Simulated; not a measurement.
# Stack of 1T-SnSe2 under alpha-Al2Se3 ferroelectric layer, upper layer turned by 180° in a perpendicular field

What dipole does a perpendicular field induce in the stack of 1T-SnSe2 under alpha-Al2Se3 ferroelectric layer, upper layer turned by 180°, and does the gap follow? A positive field points along +c.

Calculated with an electronic-structure code; plane-wave DFT, PBE-D3(BJ), built-in PAW.

### Step 1. The starting structure

The cell holds 8 atoms: 5 Se, 1 Sn and 2 Al. Its edges and angles: a = 3.830 Å, b = 3.830 Å, c = 54.623 Å, α = 90.0°, β = 90.0°, γ = 120.0°. Regions: layer 1: 1T-SnSe2, 3 atoms (2 Se and 1 Sn); layer 2: alpha-Al2Se3 ferroelectric layer, 5 atoms (3 Se and 2 Al). Vacuum lies along c.

### Step 2. Relaxing the slab

The starting cell is a guess, so the in-plane lattice and the atoms are relaxed first, with the slab cut off from its images along the normal.

input.yaml reads:

```yaml
crystal:
  lattice:
    - [3.83, 0.0, 0.0]
    - [-1.915, 3.3168772965, 0.0]
    - [0.0, 0.0, 54.622607505]
  atoms:
    - { symbol: Se, position: [0.6666666667, 0.3333333333, 0.3917791731] }
    - { symbol: Sn, position: [0.0, 0.0, 0.4110979967] }
    - { symbol: Se, position: [0.3333333333, 0.6666666667, 0.4304168204] }
    - { symbol: Se, position: [0.3333333333, 0.6666666667, 0.4871698782] }
    - { symbol: Al, position: [0.0, 0.0, 0.5104200842] }
    - { symbol: Se, position: [0.0, 0.0, 0.5545410098] }
    - { symbol: Al, position: [0.6666666667, 0.3333333333, 0.5853365294] }
    - { symbol: Se, position: [0.3333333333, 0.6666666667, 0.6082208269] }
  periodic: [true, true, false]
kpoints:
  mp_grid: { grid: [12, 12, 1] }
hamiltonian:
  xc: pbe
  dispersion: d3bj
scf:
  occupations: { method: fermi_dirac, width: 0.05 }
  convergence: { dr2_threshold: 1.0e-09 }
relax:
  f_tol: 0.004
  max_steps: 90
  cell: {}
output:
  write_potential: true
  write_density: true
  volumetric_format: npy
```

The run is started by

```console
> dft run input.yaml --threads 4 --pin off --max-ram 6144MiB --backend cpu --events-out ev --progress --plain --runs-dir out
```

Numbers of over 12 decimals in the logs are rounded to 6 here.

The log of the run:

```text
Warning: relax.cell: scf.convergence.dr2_threshold = 1e-9 eV is looser than the 1.67987398205e-10 eV advised for a relaxation that steers and ends on the stress (1e-10 eV for each atom of the cell: 8, times the square of relax.cell.stress_2d_tol = 0.05 N/m over 21.8 Å (the atoms' height at the walk's start and 5 Å past either face), 2.291e-2 GPa, over a crystal's default 0.05). What an SCF threshold leaves in a stress goes as its square root, and in the free energy as the threshold itself, and one threshold admits the most on a small cell: [figures from the program's tests cut] Set scf.convergence.dr2_threshold to 1.67987398205e-10 eV or tighter. [rest of the remark cut]
Engine: dft, aarch64-unknown-linux-gnu
Pseudopotentials: kind: paw
Pseudopotential: Se, paw, valence charge 16, recommended cutoff 420 eV (normal), Se.paw
Pseudopotential: Sn, paw, valence charge 14, recommended cutoff 420 eV (normal), Sn.paw
Pseudopotential: Al, paw, valence charge 3, recommended cutoff 420 eV (normal), Al.paw
Functional definition: PBE
  parameter kappa = 0.804
  parameter beta = 0.066725
  exchange = pbe_x(kappa = kappa, mu = beta*pi^2/3)
  correlation = pbe_c(beta = beta)
Crystal: 8 atoms, lattice volume = 693.906 Å³
Basis set: ecut = 420 eV, 13563 PW (Γ), exchange–correlation on 54×54×750 points (8 copies of the dense FFT grid, shifted against one another)
Bands: 60, of which v1, the nominal top of the filled ones, is band 50 counted from 1 (49 counted from 0)
Symmetry: 6 space group operations
Space group: P3m1 (ITA 156), of the structure as read, at distance tolerance 8.9e-5 Å
k-points: 19 of 144 (time reversal used)
Non-local potential: Se, projectors of the file, l = 0: 2, l = 1: 2, l = 2: 3, l = 3: 1
Non-local potential: Sn, projectors of the file, l = 0: 2, l = 1: 2, l = 2: 2, l = 3: 2
Non-local potential: Al, projectors of the file, l = 0: 2, l = 1: 2, l = 2: 1
PAW form: soft (Blöchl's): semilocal exchange-correlation on the pseudo side does not see the compensation charge
PAW one-centre angular grid: Se, 590 points (default); XC on 64 Gauss nodes
PAW one-centre angular grid: Sn, 590 points (default); XC on 64 Gauss nodes
PAW one-centre angular grid: Al, 110 points (default); XC on 64 Gauss nodes
Initial density: superposition of atomic densities (neutral atoms: chi_scale 0, normalization atom), corrected by the library's trained network
Initial wavefunctions: pseudopotential atomic-orbital guess
Functional: x = pbe(κ = 0.804, μ = 0.219515), c = pbe(β = 0.066725)
SCF iter   1: F=—  HF=-34448.431158 eV  |F-HF|=—  |Δ(HF+E_count)|=         —  Δρ=1.67e-3  dr2=4.82e-1  ethr=1.77e-3  ⟨swp⟩=16.7  Hψ=7078  notcnv=0  defer=17
preconditioner: auto → Resta (q_TF=auto, 1.975 Å⁻¹)  ε∞=1.8  [insulator: Δε(μ)=0.657 eV  Ē_g=9.784 eV  σ=0.050 eV  W_gap=0.99  n_scr=88 (ndim 8)  ℏωp=8.9 eV  f_vac=0.717  D(μ)=0.00/eV (n_scr^D=0)  ε∞_Penn≈1.8  vacuum switching on, ρ_ref=6.9e-3 e/Å³]
SCF iter   2: F=—  HF=-34448.814498 eV  |F-HF|=—  |Δ(HF+E_count)|=   3.83e-1  Δρ=8.27e-3  dr2=3.60e1  ethr=4.82e-4  ⟨swp⟩=4.6  Hψ=2083  notcnv=0  defer=79  recentre
preconditioner: auto → LDOS  [metal: Δε(μ)=0.056 eV  Ē_g=9.328 eV  σ=0.050 eV  W_gap=0.26  n_scr=88 (ndim 8)  ℏωp=8.8 eV  f_vac=0.718  D(μ)=4.92/eV (n_scr^D=18)  β→1.0]
SCF iter   3: F=—  HF=-34448.414548 eV  |F-HF|=—  |Δ(HF+E_count)|=   4.00e-1  Δρ=1.30e-3  dr2=3.62e-1  ethr=4.82e-4  ⟨swp⟩=4.1  Hψ=1906  notcnv=0  defer=66
SCF iter   4: F=—  HF=-34448.393473 eV  |F-HF|=—  |Δ(HF+E_count)|=   2.11e-2  Δρ=8.40e-4  dr2=1.67e-1  ethr=3.62e-4  ⟨swp⟩=2.2  Hψ=1567  notcnv=0  defer=73
SCF iter   5: F=—  HF=-34448.379898 eV  |F-HF|=—  |Δ(HF+E_count)|=   1.36e-2  Δρ=3.33e-4  dr2=4.03e-2  ethr=1.67e-4  ⟨swp⟩=2.9  Hψ=1544  notcnv=0  defer=77
SCF iter   6: F=—  HF=-34448.377475 eV  |F-HF|=—  |Δ(HF+E_count)|=   2.42e-3  Δρ=2.09e-4  dr2=1.80e-2  ethr=4.03e-5  ⟨swp⟩=2.6  Hψ=1753  notcnv=0  defer=67
SCF iter   7: F=—  HF=-34448.376828 eV  |F-HF|=—  |Δ(HF+E_count)|=   6.47e-4  Δρ=1.53e-4  dr2=1.15e-2  ethr=1.80e-5  ⟨swp⟩=1.8  Hψ=1279  notcnv=0  defer=67
SCF iter   8: F=—  HF=-34448.375921 eV  |F-HF|=—  |Δ(HF+E_count)|=   9.07e-4  Δρ=6.32e-5  dr2=9.51e-4  ethr=1.15e-5  ⟨swp⟩=1.9  Hψ=1279  notcnv=0  defer=67
SCF iter   9: F=—  HF=-34448.375849 eV  |F-HF|=—  |Δ(HF+E_count)|=   7.26e-5  Δρ=3.43e-5  dr2=5.19e-5  ethr=9.51e-7  ⟨swp⟩=2.8  Hψ=1538  notcnv=0  defer=67
SCF iter  10: F=—  HF=-34448.375853 eV  |F-HF|=—  |Δ(HF+E_count)|=   4.39e-6  Δρ=1.25e-5  dr2=4.97e-6  ethr=5.19e-8  ⟨swp⟩=3.3  Hψ=1687  notcnv=0  defer=67
SCF iter  11: F=—  HF=-34448.375828 eV  |F-HF|=—  |Δ(HF+E_count)|=   2.47e-5  Δρ=5.05e-6  dr2=3.06e-7  ethr=4.97e-9  ⟨swp⟩=3.2  Hψ=1785  notcnv=0  defer=70
SCF iter  12: F=—  HF=-34448.375828 eV  |F-HF|=—  |Δ(HF+E_count)|=   1.33e-7  Δρ=2.02e-6  dr2=1.24e-7  ethr=3.06e-10  ⟨swp⟩=3.8  Hψ=2192  notcnv=0  defer=70
SCF iter  13: F=—  HF=-34448.375828 eV  |F-HF|=—  |Δ(HF+E_count)|=   2.31e-8  Δρ=8.67e-7  dr2=2.20e-8  ethr=1.24e-10  ⟨swp⟩=2.8  Hψ=1556  notcnv=0  defer=70
SCF iter  14: F=—  HF=-34448.375828 eV  |F-HF|=—  |Δ(HF+E_count)|=   3.71e-9  Δρ=3.56e-7  dr2=2.40e-9  ethr=2.20e-11  ⟨swp⟩=3.2  Hψ=1777  notcnv=0  defer=70
SCF iter  15: F=-34448.375828 eV  HF=-34448.375828 eV  |F-HF|=2.28e-9  |Δ(HF+E_count)|=   4.23e-9  Δρ=1.77e-7  dr2=7.03e-10  ethr=1.00e-12  ⟨swp⟩=12.8  Hψ=7782  notcnv=0
SCF 1 converged in 15 iterations: F = -34448.375828 eV  dr2 = 7.03e-10
  greatest PAW one-centre occupation: 1.000 electrons in one spin orbital (limit 2), on the Se atom at site 2 (counted from 0), in its partial waves of l = 2
relax step   1: F+E_penalty+E_count = -34448.37582836 eV  Δ(F+E_penalty+E_count) = +0.000e0 eV  max|allowed force component| = 5.552e0 eV/Å  Δτ_max = 0.0000 Å  P = +15.792 N/m  Ω = 693.906 Å³  fix = [c, alpha, beta]  reactions: c +0.000 N/m  (15 SCF iters, accepted)
Crystal: 8 atoms, lattice volume = 701.003 Å³
Basis set: ecut = 420 eV, 13695 PW (Γ), exchange–correlation on 54×54×750 points (8 copies of the dense FFT grid, shifted against one another)
Initial density: handed on by an earlier stage of this run
Initial wavefunctions: those handed on with the density
iter 1 solved again at ethr=9.99e-5 eV; its pass at ethr=3.10e-3 eV (dr2=9.99e-2 eV) is discarded
SCF iter   1: F=—  HF=-34450.125679 eV  |F-HF|=—  |Δ(HF+E_count)|=         —  Δρ=3.07e-3  dr2=9.79e-2  ethr=9.99e-5  ⟨swp⟩=5.2  Hψ=6517  notcnv=0  defer=2
preconditioner: auto → LDOS  [insulator: Δε(μ)=0.246 eV  Ē_g=9.583 eV  σ=0.050 eV  W_gap=0.81  n_scr=100 (ndim 8)  ℏωp=8.9 eV  f_vac=0.715  D(μ)=0.29/eV (n_scr^D=4)  ε∞_Penn≈1.9  β→1.0]
[...]
relax step   6: F+E_penalty+E_count = -34451.90832316 eV  Δ(F+E_penalty+E_count) = -8.364e-2 eV  max|allowed force component| = 1.583e-1 eV/Å  Δτ_max = 0.1935 Å  P = -0.374 N/m  Ω = 674.133 Å³  energy of the carried Pulay correction = +1.352e-3 eV  fix = [c, alpha, beta]  reactions: c -0.000 N/m  (11 SCF iters, accepted)
relax step   7: F+E_penalty+E_count = -34451.91726629 eV  Δ(F+E_penalty+E_count) = -8.943e-3 eV  max|allowed force component| = 7.240e-1 eV/Å  Δτ_max = 0.2000 Å  P = +0.782 N/m  Ω = 669.652 Å³  energy of the carried Pulay correction = +1.664e-3 eV  fix = [c, alpha, beta]  reactions: c +0.000 N/m  (11 SCF iters, accepted)
relax step   8: F+E_penalty+E_count = -34451.93256513 eV  Δ(F+E_penalty+E_count) = -1.530e-2 eV  max|allowed force component| = 2.275e-1 eV/Å  Δτ_max = 0.0466 Å  P = +0.088 N/m  Ω = 673.039 Å³  energy of the carried Pulay correction = +1.428e-3 eV  fix = [c, alpha, beta]  reactions: c +0.000 N/m  (9 SCF iters, accepted)
relax step   9: F+E_penalty+E_count = -34451.93826078 eV  Δ(F+E_penalty+E_count) = -5.696e-3 eV  max|allowed force component| = 1.612e-2 eV/Å  Δτ_max = 0.0436 Å  P = +0.052 N/m  Ω = 672.128 Å³  energy of the carried Pulay correction = +1.491e-3 eV  fix = [c, alpha, beta]  reactions: c +0.000 N/m  (9 SCF iters, accepted)
relax step  10: F+E_penalty+E_count = -34451.93842463 eV  Δ(F+E_penalty+E_count) = -1.639e-4 eV  max|allowed force component| = 1.432e-2 eV/Å  Δτ_max = 0.0159 Å  P = +0.025 N/m  Ω = 672.333 Å³  energy of the carried Pulay correction = +1.477e-3 eV  fix = [c, alpha, beta]  reactions: c +0.000 N/m  (9 SCF iters, accepted)
relax step  11: F+E_penalty+E_count = -34451.93843464 eV  Δ(F+E_penalty+E_count) = -1.001e-5 eV  max|allowed force component| = 1.654e-2 eV/Å  Δτ_max = 0.0045 Å  P = -0.011 N/m  Ω = 672.284 Å³  energy of the carried Pulay correction = +1.480e-3 eV  fix = [c, alpha, beta]  reactions: c -0.000 N/m  (8 SCF iters, accepted)
relax step  12: F+E_penalty+E_count = -34451.93845338 eV  Δ(F+E_penalty+E_count) = -1.874e-5 eV  max|allowed force component| = 5.481e-4 eV/Å  Δτ_max = 0.0016 Å  P = +0.002 N/m  Ω = 672.319 Å³  energy of the carried Pulay correction = +1.478e-3 eV  fix = [c, alpha, beta]  reactions: c +0.000 N/m  (7 SCF iters, accepted)
Initial wavefunctions: pseudopotential atomic-orbital guess (no wavefunctions were taken with the density)
iter 1 solved again at ethr=3.49e-7 eV; its pass at ethr=3.10e-3 eV (dr2=3.49e-4 eV) is discarded
SCF iter   1: F=—  HF=-34451.937446 eV  |F-HF|=—  |Δ(HF+E_count)|=         —  Δρ=1.24e-5  dr2=1.67e-7  ethr=3.49e-7  ⟨swp⟩=6.5  Hψ=10490  notcnv=0
eigensolver tolerance schedule: the retry pair's looser diagonalisation over-reported the residual by 2082.79 of it (diagonalisation noise at 0.31 of the residual, at the tolerance the schedule requests for it); recorded, not acted on — ethr = c·dr2/N_el stays at c = 1.0e-1
preconditioner: auto → LDOS  [insulator: Δε(μ)=0.132 eV  Ē_g=9.468 eV  σ=0.050 eV  W_gap=0.52  n_scr=88 (ndim 8)  ℏωp=9.1 eV  f_vac=0.697  D(μ)=0.60/eV (n_scr^D=6)  ε∞_Penn≈1.9  β→1.0]
SCF iter   2: F=—  HF=-34451.937513 eV  |F-HF|=—  |Δ(HF+E_count)|=   6.64e-5  Δρ=4.25e-6  dr2=2.29e-7  ethr=1.67e-10  ⟨swp⟩=5.2  Hψ=3753  notcnv=0
SCF iter   3: F=—  HF=-34451.937513 eV  |F-HF|=—  |Δ(HF+E_count)|=   1.55e-7  Δρ=1.99e-6  dr2=9.94e-8  ethr=1.67e-10  ⟨swp⟩=2.7  Hψ=2223  notcnv=0
SCF iter   4: F=—  HF=-34451.937513 eV  |F-HF|=—  |Δ(HF+E_count)|=   1.32e-8  Δρ=6.99e-7  dr2=8.01e-9  ethr=9.94e-11  ⟨swp⟩=3.0  Hψ=1756  notcnv=0
SCF iter   5: F=-34451.937513 eV  HF=-34451.937513 eV  |F-HF|=9.46e-11  |Δ(HF+E_count)|=  2.55e-10  Δρ=2.27e-7  dr2=9.93e-10  ethr=1.00e-12  ⟨swp⟩=14.4  Hψ=9669  notcnv=0
SCF 13 converged in 5 iterations: F = -34451.937513 eV  dr2 = 9.93e-10
relax step  13: F+E_penalty+E_count = -34451.93751251 eV  Δ(F+E_penalty+E_count) = +9.409e-4 eV  max|allowed force component| = 5.836e-4 eV/Å  Δτ_max = 0.0000 Å  P = -0.022 N/m  Ω = 672.319 Å³  fix = [c, alpha, beta]  reactions: c -0.000 N/m  stress off target by 2.24e-2 N/m on what of the cell is left free  SCF on the basis re-selected at this cell (its energy is not comparable with the rows above)  (5 SCF iters)
basis re-selected at this cell: Δ(F+E_penalty+E_count) = +9.409e-4 eV, ΔP = -0.024 N/m vs the last step (what re-selecting the basis moved, of the pressure what is left beyond the Pulay correction that the steps carried, after the strain that the cell walked since its last selection, with what the two solves' SCF thresholds leave and, on support functions, any second-order correction that the steps lacked; it is no m [...]
SCF converged after 5 iterations
Free energy (F): -34451.937513 eV
Harris-Foulkes:  -34451.937513 eV  (|F-HF|=9.46e-11)
Internal energy: -34451.932112 eV  (E = F + TS)
E sigma→0 (E₀):  -34451.934812 eV
Entropy (-TS):   -0.005401 eV (-0.675 meV/atom)
Fermi energy:    -5.776511 eV
--- Per-component energies (eV) ---
  E_band       = -3377.437524
  E_kinetic    = 828.837108
  E_local      = -615659.661576  (includes V_loc(G=0)·N_el)
  E_nonlocal   = -2991.245620
  E_hartree    = 307181.514816
  E_xc         = -983.056963
  E_vxc        = -645.262122  (∫ρ·V_xc dr)
  E_paw        = -14631.004516  (= ΣΔE_a)
  E_vpaw       = 726.881615  (= ΣTr[D̂ρ^β])
  E_aug_tail   = -0.003015  (compensation charges beyond the density's cutoff)
  E_ewald      = 291804.955672
  E_disp       = -2.268019  (pairwise vdW)
  E_smearing   = -0.005401  (= −TS)
  E_closure    = -0.000000  (closes the sum)
  Σ components = -34451.937513   (vs F -34451.937513, Δ=0.00e0)
--- Forces (eV/Å), atoms counted from 1 ---
  atom   1  Se     0.00000000    -0.00000000    -0.00052665
  atom   2  Sn     0.00000000     0.00000000    -0.00001036
  atom   3  Se     0.00000000     0.00000000     0.00028343
  atom   4  Se     0.00000000     0.00000000     0.00024409
  atom   5  Al     0.00000000    -0.00000000    -0.00011729
  atom   6  Se    -0.00000000     0.00000000     0.00058412
  atom   7  Al    -0.00000000     0.00000000    -0.00020967
  atom   8  Se     0.00000000    -0.00000000    -0.00024333
  max |Σ_I F_I| component: 4.34e-6 eV/Å
--- 2D stress c σ (N/m, compression-positive) ---
       -0.022429      -0.000000      -0.000000
       -0.000000      -0.022429      -0.000000
       -0.000000      -0.000000      -0.000000
  P = ½ c Tr σ = -0.0224 N/m
--- Band table (eV; the first three rows and the last of 19) ---
  k-point 0: bands = [... 46 lower, -6.3606, -6.3606, -5.9347, -5.9347, -4.7664, -3.9285, -3.2103, -2.7554, ... 6 higher]
  k-point 1: bands = [... 46 lower, -6.5578, -6.4405, -6.2544, -5.8822, -4.3793, -3.5179, -2.7582, -2.3975, ... 6 higher]
  k-point 2: bands = [... 46 lower, -6.9248, -6.6100, -6.4643, -5.8937, -4.1408, -3.1059, -2.5295, -2.3017, ... 6 higher]
  k-point 18: bands = [... 46 lower, -7.7843, -7.5059, -7.4359, -6.2168, -4.7906, -3.6267, -2.5529, -1.5293, ... 6 higher]
  the weakly bound empty levels are not read free of the cell's end (no_gap_told)
--- Relaxed structure (12 steps of the walk, 12 accepted, 1 SCFs on fresh bases) ---
  F+E_penalty+E_count = -34451.93751251 eV   max|allowed force component| = 5.836e-4 eV/Å   (the final SCF, on the basis selected at the relaxed cell)
  cell:  # Å, volume = 672.3185 Å³
    - [3.769954, 0.0, 0]
    - [-1.884977, 3.264876, 0]
    - [0, 0, 54.622607505]
  atoms:
    - { symbol: Se, position: [0.666667, 0.333333, 0.369994] }
    - { symbol: Sn, position: [-4.28048600133809e-17, -2.2551405187698243e-17, 0.399587] }
    - { symbol: Se, position: [0.333333, 0.666667, 0.429263] }
    - { symbol: Se, position: [0.333333, 0.666667, 0.498227] }
    - { symbol: Al, position: [-9.013928546590782e-19, -2.2551405187698483e-17, 0.518758] }
    - { symbol: Se, position: [-4.456014809671842e-18, -2.255140518769848e-17, 0.561195] }
    - { symbol: Al, position: [0.666667, 0.333333, 0.589731] }
    - { symbol: Se, position: [0.333333, 0.666667, 0.612227] }
```

Elapsed: 9.1 min, on 4 threads of Arm Neoverse N1, shared host; peak memory 1.5 GiB; 36 min of CPU time.

The steps of the relaxation:

| step | energy less that of the first step (eV) | largest force component (eV/Å) | volume (Å³) |
| --- | --- | --- | --- |
| 1 | 0.0000 | 5.5519 | 693.91 |
| 2 | -1.7295 | 3.5298 | 701.00 |
| 3 | -2.7159 | 2.0436 | 699.06 |
| 4 | -3.2415 | 0.8136 | 692.09 |
| 5 | -3.4489 | 0.2427 | 684.02 |
| 6 | -3.5325 | 0.1583 | 674.13 |
| 7 | -3.5414 | 0.7240 | 669.65 |
| 8 | -3.5567 | 0.2275 | 673.04 |
| 9 | -3.5624 | 0.0161 | 672.13 |
| 10 | -3.5626 | 0.0143 | 672.33 |
| 11 | -3.5626 | 0.0165 | 672.28 |
| 12 | -3.5626 | 0.0005 | 672.32 |
| 13* | -3.5617 | 0.0006 | 672.32 |

Relaxation steps marked * repeat the geometry before them on a plane-wave basis chosen anew for their cell, so energy and pressure can jump there.

The run keeps the 6 symmetry operations that it works with, so distortions that break them were not tested.

| cell as run | before | after | change |
| --- | --- | --- | --- |
| a (Å) | 3.830 | 3.770 | -1.6 % |
| b (Å) | 3.830 | 3.770 | -1.6 % |

The atoms that moved most (Å, along periodic axes as changes of fractional coordinates times the final cell, across vacuum about the mean position):

| atom | dx | dy | dz | length |
| --- | --- | --- | --- | --- |
| Se1 | 0.000 | 0.000 | -1.190 | 1.190 |
| Sn2 | 0.000 | 0.000 | -0.629 | 0.629 |
| Se4 | 0.000 | 0.000 | 0.604 | 0.604 |
| Al5 | 0.000 | 0.000 | 0.455 | 0.455 |
| Se6 | 0.000 | 0.000 | 0.363 | 0.363 |
| Al7 | 0.000 | 0.000 | 0.240 | 0.240 |
| Se8 | 0.000 | 0.000 | 0.219 | 0.219 |
| Se3 | 0.000 | 0.000 | -0.063 | 0.063 |

Numbers from this step:

```yaml
energy_at_zero_smearing: -34451.9348 eV
```

The lattice constant a goes from 3.830 to 3.770 Å.

[end of part 1 of 2]

[Logs are printed without paths, hosts, clocks, repeated set-up lines and the standing remarks that a program may print on its own settings, such as how far it seeks lower states.]

[Hosts, paths, dates, database ids (printed as entryN), source tags and the programs' standing remarks are cut or masked in the printed files.]

[Maps of the electrostatic potential energy from the program leave out the sawtooth potential of an applied field or a dipole correction, so their vacuum need not be flat; planar profiles and work functions include it.]
